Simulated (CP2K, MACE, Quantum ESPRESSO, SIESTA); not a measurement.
# MoS2 on W(110) (39 atoms): one interaction energy, many methods

Aim: the interaction energy between the parts of MoS2 on W(110) (39 atoms) at a plane-wave level, and what other programs and methods make of it.

Results are calculated, not measured.

### Step 1. Set-up

The cell holds 39 atoms (24 W, 5 Mo and 10 S), with edges of 5.51, 8.41 and 27.24 Å. Recipe: 1 layer(s) of MoS2 at its own lattice constant on a slab of W(110) strained in the plane by up to 1.9 % to a common cell of 44 Å^2; gaps of 2.35 Å as starting values, 15 Å of vacuum, lowest layers held; not relaxed, displaced by a Gaussian of 0.01 Å. Lattice constants are starting values near those of PBE. Regions: W(110), 24 atoms; MoS2, 15 atoms.

### Step 2. The reference input

Quantum ESPRESSO 7.5: Kohn-Sham DFT, PBE+D3(BJ), SSSP efficiency 1.3.0 pseudopotentials, plane waves. Its input, pw.in, for the unchanged cell:

```
&control
  calculation = 'scf'
  pseudo_dir = './pseudo'
  outdir = './tmp'
  disk_io = 'none'
  tprnfor = .true.
/
&system
  ibrav = 0
  nat = 39
  ntyp = 3
  ecutwfc = 45
  ecutrho = 360
  nosym = .true.
  occupations = 'smearing'
  smearing = 'fd'
  degauss = 0.003675
  vdw_corr = 'dft-d3'
  dftd3_version = 4
  dftd3_threebody = .false.
/
&electrons
  conv_thr = 2.0e-07
  electron_maxstep = 100
  mixing_beta = 0.2
  mixing_mode = 'local-TF'
  diagonalization = 'david'
/
ATOMIC_SPECIES
W 183.840 W.upf
Mo 95.950 Mo.upf
S 32.060 S.upf
CELL_PARAMETERS angstrom
5.50792 -0.00000 0.00000
-2.75396 7.95000 0.00000
0.00000 0.00000 27.23641
ATOMIC_POSITIONS crystal
W 0.16923 0.66590 0.27517
W 0.24860 0.50109 0.35721
W 0.16936 0.66571 0.44086
W 0.25047 0.50184 0.52268
[... 33 atom lines left out ...]
S 0.66777 0.00106 0.72432
S 0.66648 0.99835 0.60970
K_POINTS automatic
2 1 1 0 0 0
```

```console
$ OMP_NUM_THREADS=1 mpirun -np 4 pw.x -in pw.in > output.txt
```

Wall time 19 min (4 MPI ranks of Arm Neoverse V2, shared host); peak memory 7.8 GiB.

It converged with an r.m.s. force component of 0.54 eV/Å.

### Step 3. Programs and settings

Every level solves the same cells as single points, and levels with atom-centred bases add cells with ghost atoms. CPU time is summed over a level's finished runs, on a host shared with the other runs, so it is rough; the force column is the median over cells of the r.m.s. difference of force components from the reference.

```
                       level                   basis or training data  k-points  runs finished  CPU time  peak memory (GiB)  force difference (meV/Å)
              QE, PBE+D3(BJ)  plane waves, SSSP efficiency, 45/360 Ry     2×1×1         7 of 7     7.6 h                8.0                 reference
CP2K double zeta, PBE+D3(BJ)     DZVP-UZH, GTH-PBE potentials, 600 Ry     2×1×1         9 of 9         -                  -                        73
          MACE MP-0b3 medium       trained on PBE(+U) plane-wave data         -         7 of 7         -                  -                       345
           MACE MPA-0 medium       trained on PBE(+U) plane-wave data         -         7 of 7         -                  -                       279
```

The reference's own r.m.s. force component runs from 173 to 1120 meV/Å over these cells.

### Step 4. Interaction energy

Whole cell less its two parts, each frozen at its place in the whole and solved in the same cell at the same level, so that each level's energy zero cancels. The face is 43.79 Å²; the nearest atoms of the two parts stand 2.35 Å apart. Counterpoise: each part solved again with the other's basis functions left in place, without its atoms.

| level | interaction (eV) | per area (meV/Å²) | with counterpoise (meV/Å²) | pairwise dispersion term (meV/Å²) | the rest (meV/Å²) | net force on the upper part, outwards (eV/Å) |
| --- | --- | --- | --- | --- | --- | --- |
| QE, PBE+D3(BJ) | -5.433 | -124.1 | - | -75.0 | -49.0 | -0.90 |
| CP2K double zeta, PBE+D3(BJ) | -5.418 | -123.7 | -119.2 | -74.6 | -49.2 | -0.83 |
| MACE MP-0b3 medium | -4.405 | -100.6 | - | - | - | -3.85 |
| MACE MPA-0 medium | -2.132 | -48.7 | - | - | - | -0.90 |

The rest is the uncorrected interaction less the dispersion term. Worked for the reference: -64589.3821 eV for the whole, less -51957.4097 and -12626.5391 eV for the parts, leaves -5.4333 eV; over 43.79 Å² that is -124.1 meV/Å², or -1.99 J/m².

### Step 5. Moving the upper part

The upper part is moved rigidly along the normal; energies are in meV/Å², less that of the unmoved cell at the same level, with no counterpoise.

| level | -0.3 Å | +0.4 Å | +1.2 Å | +3 Å |
| --- | --- | --- | --- | --- |
| QE, PBE+D3(BJ) | 25.81 | 25.05 | 74.56 | 109.91 |
| CP2K double zeta, PBE+D3(BJ) | 25.82 | 24.06 | 72.57 | 109.65 |
| MACE MP-0b3 medium | 11.21 | 57.11 | 119.58 | 101.25 |
| MACE MPA-0 medium | 11.86 | 6.06 | 37.36 | 50.56 |

### Step 6. Outcome

With plane waves (PBE+D3(BJ)) the parts bind by 124.1 meV/Å² at this geometry: the dispersion term gives -75.0 and the rest -49.0 meV/Å². The reference's net force on the upper part is 0.90 eV/Å towards the lower one, so its minimum lies at another spacing. CP2K double zeta, PBE+D3(BJ) gives -123.7 meV/Å²; counterpoise takes 4.5 off the binding and leaves -119.2, farther from the reference.

CP2K double zeta, PBE+D3(BJ) shares the reference's dispersion term within 1 meV/Å², so agreement with it tests only the rest. The learned potentials give -100.6 (MACE MP-0b3 medium) and -48.7 (MACE MPA-0 medium) meV/Å². They carry no dispersion term, so the fair yardstick is the reference without it, -49.0 meV/Å². MACE MP-0b3 medium lies over 10 meV/Å² from it. Among the positions run, the reference is lowest at the unmoved cell, and so are the 3 other levels that ran the same positions.

**Limits.** The parts are frozen, so their deformation isn't counted. Without counterpoise, atom-centred bases tend to overbind, since each part borrows the other's functions; counterpoise can overcorrect a small basis. The parts also feel their periodic images across the vacuum, and no dipole correction is made. No level relaxed the geometry, so these aren't equilibrium binding energies. The cell is under 6 Å thick along one periodic direction, so every atom has periodic images of itself close by, which move with it. Spin–orbit coupling is left out, which matters for the levels of the heavy elements. The reference isn't exact: its cutoffs and mesh weren't converged further here. The learned potentials mimic data converged in k, so the sampling error of the reference's coarse mesh counts against them here, while programs on the same mesh share it. The reference has no spin polarisation, so local moments can't form. Where levels are smeared, the DFT runs use Fermi–Dirac occupations at 580 K (0.05 eV), and energies are free energies.

[Logs are printed without paths, hosts, clocks, repeated set-up lines and the standing remarks that a program may print on its own settings, such as how far it seeks lower states.]

[Hosts, paths, dates, database ids (printed as entryN), source tags and the programs' standing remarks are cut or masked in the printed files.]
